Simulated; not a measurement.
In doubt: one-shot GW on d or f shells is unsure, so the values of those runs are not to be relied on.

A series of runs on CuCl (honeycomb monolayer).

The cell holds 2 atoms: 1 Cu and 1 Cl. Cell: a = 3.880 Å, b = 3.880 Å, c = 23.200 Å, α = 90.0°, β = 90.0°, γ = 120.0°. Vacuum lies along c.

```xyz
2
Lattice="3.8799 0.0000 0.0000 -1.9399 3.3601 0.0000 0.0000 0.0000 23.2000" Properties=species:S:1:pos:R:3
Cu    0.0000    2.2400   11.6018
Cl    1.9399    1.1200   11.5982
```

The structure was relaxed with PBE. The runs that relaxed it are not among those shown. PAW set soft_2, made with PBE.

G0W0 on PBE, 6×6×1 mesh, default PAW files, bands and screening cutoff raised together. Program: an electronic-structure code.

```tsv
run	1000 / bands	G0W0 gap (eV)
751 bands, 105 eV	1.332	3.514
415 bands, 70 eV	2.41	3.664
79 bands, 21 eV	12.66	5.489
```

**Question.** Fit the values against 1000 / bands by a straight line and predict the withheld run, 199 bands, 42 eV (1000 / bands = 5.025). How good is the prediction?

Least squares: the means are x = 5.466 and y = 4.222 eV; Σ(x − x̄)(y − ȳ) = 13.75 and Σ(x − x̄)² = 78.16, so the slope is 0.1759.

G0W0: 3.261 +0.1759 x eV, with an r.m.s. residual of 0.016 eV. It predicts 4.145 eV; the run gave 4.044 eV, a miss of −0.101 eV, 5 % of the range of the series. The prediction is good.

The intercept estimates the gap at the basis limit on this mesh.

Limits: not at the basis limit; coarse mesh for a sheet; d shell near the gap, gap tends to lie low.

Wall times in the study that this comes from, which may hold more runs than are used here (G0W0, PBE, CuCl, 2 atoms, k-mesh 6×6×1, cutoff 420 eV, contour deformation), all on 8 threads of Arm Neoverse V1, shared host:

| empty bands | screening cutoff | wall time |
| --- | --- | --- |
| 402 | 70 eV | 75 s |
| 186 | 42 eV | 19 s |
| 66 | 21 eV | 6.4 s |
| 738 | 105 eV | 4.9 min |

[Paths, hosts, dates, memory and timing lines, banners, echoed tables and standing remarks are left out of the program output.]

[Logs are printed without paths, hosts, clocks, repeated set-up lines and the standing remarks that a program may print on its own settings, such as how far it seeks lower states.]

[Runs of the session that timed out or met a known fault of the program may be left out.]

[Cells called generated may have been cut or substituted from an entry of the Crystallography Open Database or the Materials Project.]

[Hosts, paths, dates, database ids (printed as entryN), source tags and the programs' standing remarks are cut or masked in the printed files.]
